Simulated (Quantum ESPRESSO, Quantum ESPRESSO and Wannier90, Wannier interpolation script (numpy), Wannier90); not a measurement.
## Turning the moments of 1T MoBrI monolayer

Aim: see how the Hall vector of 1T MoBrI monolayer follows the direction of the moments.

Program: Quantum ESPRESSO and Wannier90. Level of theory: PBE, plane waves, spinors with spin–orbit coupling; Wannier interpolation. Results are calculated unless marked as measured.

### 1. The starting structure

The cell holds 3 atoms: 1 Mo, 1 Br and 1 I. Its edges and angles: a = 3.890 Å, b = 3.890 Å, c = 16.260 Å, α = 90.0°, β = 90.0°, γ = 120.0°. own sheet built from covalent radii, 13 A of vacuum; start for a relaxation. Vacuum lies along c.

 

### 2. Coarse relaxation

The built sheet is only a guess, so atoms and in-plane cell are relaxed first, cheaply: no spin–orbit coupling and a coarse mesh. The height of the cell is held.

relax.in

```
&control
  calculation = 'vc-relax', prefix = 'w', outdir = './tmp', pseudo_dir = './pseudo', forc_conv_thr = 2e-03, etot_conv_thr = 1e-5, nstep = 45
/
&system
  ibrav = 0, nat = 3, ntyp = 3
  ecutwfc = 72
  occupations = 'smearing', smearing = 'fd', degauss = 0.003675
  nspin = 2
  starting_magnetization(1) = 0.214
/
&electrons
  conv_thr = 1e-09, mixing_beta = 0.4, electron_maxstep = 100
/
&ions
/
&cell
  cell_dofree = '2Dxy', press_conv_thr = 2.0
/
CELL_PARAMETERS angstrom
 3.8896200000 0.0000000000 0.0000000000
 -1.9448100000 3.3685100000 0.0000000000
 0.0000000000 0.0000000000 16.2600000000
ATOMIC_SPECIES
 Mo 1.0 Mo.upf
 Br 1.0 Br.upf
 I 1.0 I.upf
ATOMIC_POSITIONS crystal
 Mo 0.0000000000 0.0000000000 0.5065031600
 Br 0.3333333300 0.6666666700 0.5970418200
 I 0.6666666700 0.3333333300 0.3964550300
K_POINTS automatic
 5 5 1 0 0 0
```

The run is started by

```sh
> OMP_NUM_THREADS=1 mpirun -n 4 pw.x -nk 4 -in relax.in > relax.out
```

The program printed:

```text
[excerpt: banner, timings and solver notes left out]
Program PWSCF v.7.5 starts
     bravais-lattice index     =            0
     lattice parameter (alat)  =       7.3503  a.u.
     unit-cell volume          =    1437.6798 (a.u.)^3
     number of atoms/cell      =            3
     number of atomic types    =            3
     number of electrons       =        28.00
     number of Kohn-Sham states=           18
[...]
Called by *egterg:
     Called by h_psi:
                                        0.00s GPU  (    1114 calls)
     General routines
     Parallel routines
=------------------------------------------------------------------------------=
   JOB DONE.
=------------------------------------------------------------------------------=
=------------------------------------------------------------------------------=
   JOB DONE.
=------------------------------------------------------------------------------=
[key lines of the parts left out:]
!    total energy              =    -197.87339745 Ry
total magnetization       =     2.00 Bohr mag/cell
the Fermi energy is     1.3704 ev
convergence has been achieved in  16 iterations
```

Wall time 4.2 min (4 MPI ranks of Arm Neoverse N1, shared host); 17 min of CPU time.

Over 6 geometries the lattice constant goes from 3.890 to 3.861 Å and the thickness between the outer atoms from 3.26 to 3.16 Å; the total force ends at 0.025 eV/Å.

### 3. Relaxation

A finer mesh and a tighter force limit carry the relaxation on; a new start also renews the basis for the changed cell.

relax.in

```
&control
  calculation = 'vc-relax', prefix = 'w', outdir = './tmp', pseudo_dir = './pseudo', forc_conv_thr = 4e-04, etot_conv_thr = 1e-5, nstep = 45
/
&system
  ibrav = 0, nat = 3, ntyp = 3
  ecutwfc = 72
  occupations = 'smearing', smearing = 'fd', degauss = 0.003675
  nspin = 2
  starting_magnetization(1) = 0.214
/
&electrons
  conv_thr = 1e-09, mixing_beta = 0.4, electron_maxstep = 100
/
&ions
/
&cell
  cell_dofree = '2Dxy', press_conv_thr = 0.5
/
CELL_PARAMETERS angstrom
 3.8605729216 0.0000000000 0.0000000000
 -1.9302864608 3.3433542233 0.0000000000
 0.0000000000 0.0000000000 16.2600000000
ATOMIC_SPECIES
 Mo 1.0 Mo.upf
 Br 1.0 Br.upf
 I 1.0 I.upf
ATOMIC_POSITIONS crystal
 Mo 0.0000000000 0.0000000000 0.5036363492
 Br 0.3333333333 0.6666666667 0.5953419088
 I 0.6666666667 0.3333333333 0.4010217520
K_POINTS automatic
 7 7 1 0 0 0
```

The program printed:

```text
[excerpt: banner, timings and solver notes left out]
[banner, memory and clock lines left out]
     bravais-lattice index     =            0
     lattice parameter (alat)  =       7.2954  a.u.
     unit-cell volume          =    1416.2871 (a.u.)^3
     number of atoms/cell      =            3
     number of atomic types    =            3
     number of electrons       =        28.00
[...]
-0.00000020  -0.00000000   0.00000000           -0.03       -0.00        0.00
   0.00000000  -0.00000020   0.00000000            0.00       -0.03        0.00
   0.00000000   0.00000000  -0.00000441            0.00        0.00       -0.65
     XML data file, charge density, pseudopotentials, collected wavefunctions
                                        0.00s GPU  (    2081 calls)
                                        0.00s GPU  (    2081 calls)
[key lines of the parts left out:]
!    total energy              =    -197.87454193 Ry
total magnetization       =     2.00 Bohr mag/cell
the Fermi energy is     1.3428 ev
convergence has been achieved in  16 iterations
```

Run time: 7.3 min. Hardware: 4 MPI ranks.

Over 11 geometries the lattice constant goes from 3.861 to 3.872 Å and the thickness between the outer atoms from 3.16 to 3.15 Å; the total force ends at 0.012 eV/Å.

### 4. SCF on spinors, Quantum ESPRESSO

Anomalous and spin Hall currents need spin–orbit coupling here, so the states are spinors from the start. The run fixes the density and the energy scale for the windows of the Wannier step. With the coupling on, the direction of the moments lowers the symmetry and decides which components may be finite.

Starting order: parallel moments, majority spin along (0.00, 0.00, 1.00).

scf.in

```
&control
  calculation = 'scf', prefix = 'w', outdir = './tmp', pseudo_dir = './pseudo'
/
&system
  ibrav = 0, nat = 3, ntyp = 3
  ecutwfc = 68
  occupations = 'smearing', smearing = 'fd', degauss = 0.003675
  nbnd = 39
  noncolin = .true., lspinorb = .true.
  starting_magnetization(1) = 0.214, angle1(1) = 0.0000, angle2(1) = 0.0000
/
&electrons
  conv_thr = 1e-09, mixing_beta = 0.4, mixing_mode = 'plain', electron_maxstep = 100
/
CELL_PARAMETERS angstrom
 3.87219146 0.00000000 0.00000000
 -1.93609573 3.35341617 0.00000000
 0.00000000 0.00000000 16.26000000
ATOMIC_SPECIES
 Mo 1.0 Mo.upf
 Br 1.0 Br.upf
 I 1.0 I.upf
ATOMIC_POSITIONS crystal
 Mo 0.00000000 0.00000000 0.50303527
 Br 0.33333333 0.66666667 0.59539228
 I 0.66666667 0.33333333 0.40157246
K_POINTS automatic
 6 6 1 0 0 0
```

The run is started by

```sh
> OMP_NUM_THREADS=1 mpirun -n 4 pw.x -nk 4 -in scf.in > scf.out
```

The program printed:

```text
[excerpt: banner, timings and solver notes left out]
[banner, memory and clock lines left out]
     bravais-lattice index     =            0
     lattice parameter (alat)  =       7.3174  a.u.
     unit-cell volume          =    1424.8246 (a.u.)^3
     number of atoms/cell      =            3
     number of atomic types    =            3
     number of electrons       =        28.00
[...]
xc contribution           =     -38.99545295 Ry
     ewald contribution        =     160.48787076 Ry
     total magnetization       =    -0.00     0.00     1.99 Bohr mag/cell
     absolute magnetization    =     2.06 Bohr mag/cell
     convergence has been achieved in  12 iterations
     XML data file, charge density, pseudopotentials, collected wavefunctions
                                        0.00s GPU  (     233 calls)
                                        0.00s GPU  (     233 calls)
[key lines of the parts left out:]
!    total energy              =    -197.88439850 Ry
the Fermi energy is     1.3374 ev
```

Elapsed: 2.4 min, on 4 MPI ranks.

Numbers from this step:

| Item | Value |
| --- | --- |
| Fermi energy | 1.337 eV |
| magnetization | 0, 0, 1.99 μB |
| absolute magnetization | 2.06 μB |

The run ends ferromagnetic, in the typed pattern.

### 5. Non-self-consistent run

This interface needs every point of a uniform mesh, without symmetry, and many empty states for the outer window.

nscf.in

```
&control
  calculation = 'nscf', prefix = 'w', outdir = './tmp', pseudo_dir = './pseudo', verbosity = 'low'
/
&system
  ibrav = 0, nat = 3, ntyp = 3
  ecutwfc = 68
  occupations = 'smearing', smearing = 'fd', degauss = 0.003675
  nbnd = 102
  noncolin = .true., lspinorb = .true.
  starting_magnetization(1) = 0.214, angle1(1) = 0.0000, angle2(1) = 0.0000
  nosym = .true., noinv = .true.
/
&electrons
  conv_thr = 1e-09, mixing_beta = 0.4, mixing_mode = 'plain', electron_maxstep = 100, diago_full_acc = .true.
/
CELL_PARAMETERS angstrom
 3.87219146 0.00000000 0.00000000
 -1.93609573 3.35341617 0.00000000
 0.00000000 0.00000000 16.26000000
ATOMIC_SPECIES
 Mo 1.0 Mo.upf
 Br 1.0 Br.upf
 I 1.0 I.upf
ATOMIC_POSITIONS crystal
 Mo 0.00000000 0.00000000 0.50303527
 Br 0.33333333 0.66666667 0.59539228
 I 0.66666667 0.33333333 0.40157246
K_POINTS crystal
16
 0.0000000000 0.0000000000 0.0000000000 0.06250000
 0.0000000000 0.2500000000 0.0000000000 0.06250000
 0.0000000000 0.5000000000 0.0000000000 0.06250000
 ... (the rest of the uniform mesh)
```

The run is started by

```sh
> OMP_NUM_THREADS=1 mpirun -n 4 pw.x -nk 4 -in nscf.in > nscf.out
```

The program printed:

```text
[excerpt: banner, timings and solver notes left out]
[banner, memory and clock lines left out]
     bravais-lattice index     =            0
     lattice parameter (alat)  =       7.3174  a.u.
     unit-cell volume          =    1424.8246 (a.u.)^3
     number of atoms/cell      =            3
     number of atomic types    =            3
     number of electrons       =        28.00
     number of Kohn-Sham states=          102
     kinetic-energy cutoff     =      68.0000  Ry
     charge density cutoff     =     272.0000  Ry
[...]
11.5283  11.5949  11.6642  11.7357  12.0929  12.1726  12.4591  12.6206
    13.7114  13.8002  14.1961  14.3277  14.3364  14.4120  14.6321  14.7860
    15.0936  15.2245  15.2772  15.4090  15.5968  15.7156  15.9432  16.0359
    16.2803  16.3938  16.5473  16.6985  17.0478  17.2007  17.6871  17.8209
    18.0305  18.1489  18.1788  18.3430  19.1789  19.2760
     the Fermi energy is     1.4571 ev
     (compare with:     1.3374 eV, computed in scf)
     XML data file, pseudopotentials, collected wavefunctions
                                        0.00s GPU  (     317 calls)
                                        0.00s GPU  (     317 calls)
```

The job ended after 8.5 min (4 MPI ranks; 34 min of CPU time).

### 6. Overlaps, projections and spin matrices

Overlaps between neighbouring points give spreads and the position operator; the spin matrices serve the spin current.

pw2wan.in

```
&inputpp
  outdir = './tmp', prefix = 'w', seedname = 'w'
  write_mmn = .true., write_amn = .true., write_spn = .true., spn_formatted = .true.
/
```

The run is started by

```sh
> OMP_NUM_THREADS=1 mpirun -n 4 pw2wannier90.x -in pw2wan.in > pw2wannier90.out
```

The program printed:

```text
[excerpt: banner, timings and solver notes left out]
[banner, memory and clock lines left out]
     Reading nscf_save data
     ./tmp/w.save/
     IMPORTANT: XC functional enforced from input :
     Exchange-correlation= PBE
                           (   1   4   3   4   0   0   0)
     Any further DFT definition will be discarded
     Please, verify this is what you really want
     Reading collected, re-writing distributed wavefunctions
      Spin CASE ( non-collinear )
  Wannier mode is: standalone
  -----------------
  *** Reading nnkp
  -----------------
[...]
0.000000    0.000000    2.112352  2  1  1    1.000000
[... cut ...]
  *** Compute  A projections
  Number of local k points =       16
  AMN calculated
  ---------------
  *** Compute  M
  ---------------
  Number of local k points =       16
  MMN calculated
  ------------------
  *** Compute  Spin
  ------------------
  Number of local k points =       16
  SPIN calculated
  *** Orbital terms are not computed
  *** SHC terms are not computed
  ----------------
  *** Write bands
  ----------------
  *** Plot info is not printed
  *** Parity info is not printed
  ------------
  *** Stop pp
  ------------
     Internal routines:
     Internal routines:
```

The job ended after 62 s (4 MPI ranks).

### 7. Wannier90

The subspace is chosen for smoothness across the zone with the frozen states kept; with no localisation steps the functions are the projections of the trial orbitals on that subspace.

w.win

```
num_wann = 28
num_bands = 94
exclude_bands = 1-8
dis_win_max = 17.79
dis_froz_max = 4.34
dis_num_iter = 100
dis_conv_tol = 1e-7
dis_mix_ratio = 0.8
num_iter = 0
conv_tol = 1e-6
conv_window = 4
num_print_cycles = 50
guiding_centres = true
spinors = true
spn_formatted = true
write_u_matrices = true
begin projections
f=0.000000,0.000000,0.503035:s;d
f=0.333333,0.666667,0.595392:s;p
f=0.666667,0.333333,0.401572:s;p
end projections
begin unit_cell_cart
ang
 3.87219146 0.00000000 0.00000000
 -1.93609573 3.35341617 0.00000000
 0.00000000 0.00000000 16.26000000
end unit_cell_cart
begin atoms_frac
Mo 0.00000000 0.00000000 0.50303527
Br 0.33333333 0.66666667 0.59539228
I 0.66666667 0.33333333 0.40157246
end atoms_frac
mp_grid = 4 4 1
begin kpoints
 0.0000000000 0.0000000000 0.0000000000
 0.0000000000 0.2500000000 0.0000000000
 0.0000000000 0.5000000000 0.0000000000
 ... (the rest of the uniform mesh)
end kpoints
```

The run is started by

```sh
> OMP_NUM_THREADS=1 mpirun -n 4 wannier90.x w > wannier90.out
```

The program printed:

```text
[excerpt: banners, tables of k-points and intermediate centres left out]
                                    SYSTEM
                                    ------
                              Lattice Vectors (Ang)
                    a_1     3.872191   0.000000   0.000000
                    a_2    -1.936096   3.353416   0.000000
                    a_3     0.000000   0.000000  16.260000
                   Unit Cell Volume:     211.13723  (Ang^3)
                        Reciprocal-Space Vectors (Ang^-1)
                    b_1     1.622643   0.936834  -0.000000
[...]
 All done: wannier90 exiting
```

Hardware: 4 MPI ranks.

Wannier90's subspace iteration was stopped at its cap, which is common practice; the check of the interpolation is the first test of the model.

This step gave:

- gauge-invariant spread: 38.70 Å²
- diagonal spread: 0.3023 Å²
- off-diagonal spread: 12.69 Å²
- total spread: 51.70 Å²

Interpolated by postw90 (geninterp) along a path through the zone, the model misses the run's bands near the Fermi energy by 24 meV r.m.s. (110 meV at most).

(Part 1 of 2 ends here.)

[Logs and program files are shortened in this print: banners, set-up blocks, solver, clock and traceback lines can be left out without a mark of their own.]

[Logs are printed without paths, hosts, clocks, repeated set-up lines and the standing remarks that a program may print on its own settings, such as how far it seeks lower states.]

[Hosts, paths, dates, database ids (printed as entryN), source tags and the programs' standing remarks are cut or masked in the printed files.]

[Where a cell is said to come from a database of computed structures, the database is the Materials Project.]

[Lattice constants of own cells that a recipe calls measured were typed without a cited source.]
